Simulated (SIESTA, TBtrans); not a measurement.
# Green-function transport: 5 layers of MgO(001) between ordered FeCo, Co at both faces (100) leads (relaxed at zero bias, lead layers held), part 5 of 5

A study of how the conductance of 5 layers of MgO(001) between ordered FeCo, Co at both faces (100) leads (relaxed at zero bias, lead layers held) changes with the level of theory. The current runs along the third cell vector; the first and last atoms are layers of the leads.

SIESTA 5.4.2 and TBtrans 5.4.2; PBE, numerical atomic orbitals (DZP), PseudoDojo norm-conserving files converted to PSML; other levels are named step by step (the session's first sound run).

So far, conductance (G₀): step 5 (transmission at zero bias, case PBE, DZP, periodic) 2.1e-4.

## Step 7: T(E) at 0 V, case basis SZP

This step: PBE, numerical atomic orbitals (SZP), PseudoDojo norm-conserving files converted to PSML; Hamiltonian of the periodic cell between leads' self-energies (TBtrans 5.4.2).

Contents of TBT.fdf:

```
TS.Voltage 0 eV
TBT.HS DEV.TSHS
%block TBT.k
  18 0 0 0.0
  0 18 0 0.0
  0 0 1 0.0
%endblock TBT.k
%block TBT.Contour.line
  from -1.02 eV to 1.02 eV
  delta 0.04 eV
  method mid-rule
%endblock TBT.Contour.line
TBT.T.Bulk true
TBT.DOS.Gf true
TBT.T.Eig 0
TBT.Elecs.Eta 0.0001 eV
%include DEV.fdf
```

On the command line:

```console
OMP_NUM_THREADS=1 mpirun -n 4 tbtrans TBT.fdf > szp.tbt0.out
```

The log of the run:

```text
[set-up: chosen lines alone; mixer, timer, moment and ruler lines and repeats of a warning are left out throughout]
                           *  WELCOME TO TBtrans  *
reinit: Reading from file TBT.fdf
reinit: System Label: DEV
tbt: Number of transport k-points = 164
tbt: Electronic temperature (reference)             =  300.0000 K
tbt: No applied bias
tbt:           >> Electrodes <<
tbt: >> Left
tbt:   Chemical shift                               =    0.000000 eV
tbt:   Electronic temperature                       =  300.000000 K
[...]
Left principal cell is perfect!
 Right principal cell is perfect!
Region (15): [A]-device
  [ 7 -- 21 ]
  [ 1 -- 6 ]
  [ 22 -- 27 ]
  [ 18 -- 21 ]
Region (3): [TRI] device region
tbt: [memory] sum of electrode and sparse: 7.117 MB
tbt: Estimated file size of DEV.TBT_UP.nc: 9.869 MB
[...]
Currents (ensure entire Fermi function window):
Left -> Right, V [V] / I [A]:  0.00000     V /  0.00000     A
Left -> Right, V [V] / P [W]:  0.00000     V /  0.00000     W
[...]
tbt: Estimated file size of DEV.TBT_DN.nc: 9.869 MB
[...]
Currents (ensure entire Fermi function window):
Left -> Right, V [V] / I [A]:  0.00000     V /  0.00000     A
Left -> Right, V [V] / P [W]:  0.00000     V /  0.00000     W
```

Wall time 2.9 min (4 MPI ranks of Arm Neoverse V2, shared host); peak memory 0.27 GiB.

This step gave:

```yaml
transmission_of_spin_up: 9.28e-4
transmission_of_spin_down: 5.65e-7
open_channels_spin_up: 1.219
open_channels_spin_down: 0.6681
conductance: 4.63e-4 G₀
conductance_per_area: 4.40e11 S/m²
thermopower: -6.133 μV/K
```

Each spin. Transmission against energy, zero at the Fermi level:

| energy (eV) | up | down |
| --- | --- | --- |
| -1.000 | 5.9e-5 | 3.9e-4 |
| -0.920 | 5.4e-4 | 1.2e-4 |
| -0.800 | 3.5e-4 | 5.2e-6 |
| -0.720 | 3.8e-4 | 1.2e-5 |
| -0.640 | 0.00241 | 3.9e-8 |
| -0.600 | 4.0e-4 | 9.8e-8 |
| -0.520 | 4.5e-4 | 6.4e-8 |
| -0.440 | 5.2e-4 | 8.2e-8 |
| -0.320 | 6.3e-4 | 7.8e-8 |
| -0.240 | 7.1e-4 | 2.1e-7 |
| -0.160 | 7.9e-4 | 2.4e-7 |
| -0.040 | 9.0e-4 | 4.0e-7 |
| 0.000 | 9.3e-4 | 5.6e-7 |
| 0.040 | 9.6e-4 | 6.4e-7 |
| 0.160 | 0.00103 | 1.6e-6 |
| 0.240 | 0.00108 | 2.2e-6 |
| 0.320 | 0.00111 | 2.4e-6 |
| 0.440 | 0.00116 | 2.7e-6 |
| 0.520 | 0.00118 | 4.9e-6 |
| 0.600 | 0.00121 | 1.2e-5 |
| 0.720 | 0.00125 | 7.9e-6 |
| 0.800 | 0.00128 | 1.2e-5 |
| 0.920 | 0.00133 | 1.3e-5 |
| 1.000 | 0.00138 | 1.6e-5 |

The conductance is 4.6e-4 G0, 2.2 times that of the case PBE, DZP, periodic. The thermopower is negative, since T(E) rises through the Fermi level. Per area that is a resistance of 2.27 Ω µm².

## Step 8: The ladder of levels

This step: transmission of one junction over levels of basis, functional and code, with cost (SIESTA post-processed).

The levels are set side by side. They share one geometry, unless a row names other leads, so they differ by the settings that each row names.

Times from shared hosts. Ladder, by row:

| level | program | T at E_F, sum over listed spins | conductance (G0) | r.m.s. of T(E) from the first row | core-minutes, all zero-bias steps |
| --- | --- | --- | --- | --- | --- |
| PBE, DZP, periodic | TBtrans | 4.30e-4 | 2.14e-4 | 0 | 80.2 |
| basis SZP | TBtrans | 9.29e-4 | 4.63e-4 | 6.23e-4 | 30.59 |

1e-10 stands for smaller values and for energies where a level's lead has no channel. Transmission against energy, zero at the Fermi level:

```csv
energy (eV),"PBE, DZP, periodic",basis SZP
-1.000,5.5e-5,4.5e-4
-0.960,4.0e-5,9.5e-4
-0.880,8.5e-5,4.4e-4
-0.840,1.4e-4,4.5e-4
-0.800,1.9e-4,3.6e-4
-0.720,1.9e-4,3.9e-4
-0.680,2.8e-4,3.7e-4
-0.640,1.9e-4,0.00241
-0.560,2.1e-4,4.3e-4
-0.520,2.3e-4,4.5e-4
-0.440,2.6e-4,5.2e-4
-0.400,2.7e-4,5.6e-4
-0.360,3.0e-4,6.0e-4
-0.280,3.2e-4,6.7e-4
-0.240,3.4e-4,7.1e-4
-0.200,3.6e-4,7.5e-4
-0.120,3.9e-4,8.3e-4
-0.080,4.0e-4,8.6e-4
-0.040,4.2e-4,9.0e-4
0.000,4.3e-4,9.3e-4
0.040,4.4e-4,9.6e-4
0.080,4.5e-4,9.9e-4
0.120,4.6e-4,0.00101
0.200,4.8e-4,0.00106
0.240,4.9e-4,0.00108
0.280,4.9e-4,0.00110
0.360,5.0e-4,0.00113
0.400,5.1e-4,0.00114
0.440,5.1e-4,0.00116
0.520,5.3e-4,0.00119
0.560,5.3e-4,0.00120
0.640,5.3e-4,0.00123
0.680,5.4e-4,0.00124
0.720,5.4e-4,0.00126
0.800,5.6e-4,0.00129
0.840,5.6e-4,0.00132
0.880,5.7e-4,0.00135
0.960,5.9e-4,0.00136
1.000,6.1e-4,0.00139
```

## Step 9: What came out

```yaml
conductance_pbe_dzp_periodic: 2.1e-4 G₀
conductance_basis_szp: 4.6e-4 G₀
largest_force_component_left_on_a_free_atom_in_the_relaxation_shown_at_its_settings: 0.0889 eV/Å
```

The conductance is 2.1e-4 G0 by PBE, DZP, periodic and spans 2.1e-4 (PBE, DZP, periodic) to 4.6e-4 G0 (basis SZP) over the 2 levels of the ladder counted here; side tests aren't counted. So the choice decides the result. In the case PBE, DZP, periodic the junction passes 0.022 % of what the lead's channels allow, which is tunnelling. Its spin polarisation (up − down)/(up + down) at the Fermi level is 100 %, and it runs from 100 to 100 % within 0.08 eV. Among rungs that give a conductance the cost spans 31 to 80 core-minutes on shared hosts, where costs within about 30 % count as alike and the number of cycles enters too; no other level comes within 10 % of the conductance by PBE, DZP, periodic. The transverse mesh and the energy step were not refined, so the conductance is not shown to be converged. The barrier is strained to the lead's lattice, with one termination and registry; semilocal functionals give it too small a gap. Of the session's 8 records, 1 is not shown: repeated electrode runs and relaxations, cycles of the same form as earlier ones, some side tests of settings, or summaries that rest on unsound runs.

[Logs are printed without paths, hosts, clocks, repeated set-up lines and the standing remarks that a program may print on its own settings, such as how far it seeks lower states.]

[Hosts, paths, dates, database ids (printed as entryN), source tags and the programs' standing remarks are cut or masked in the printed files.]

[The hand estimate by Mott's formula is printed only where it lies within 25 % of the full integral.]
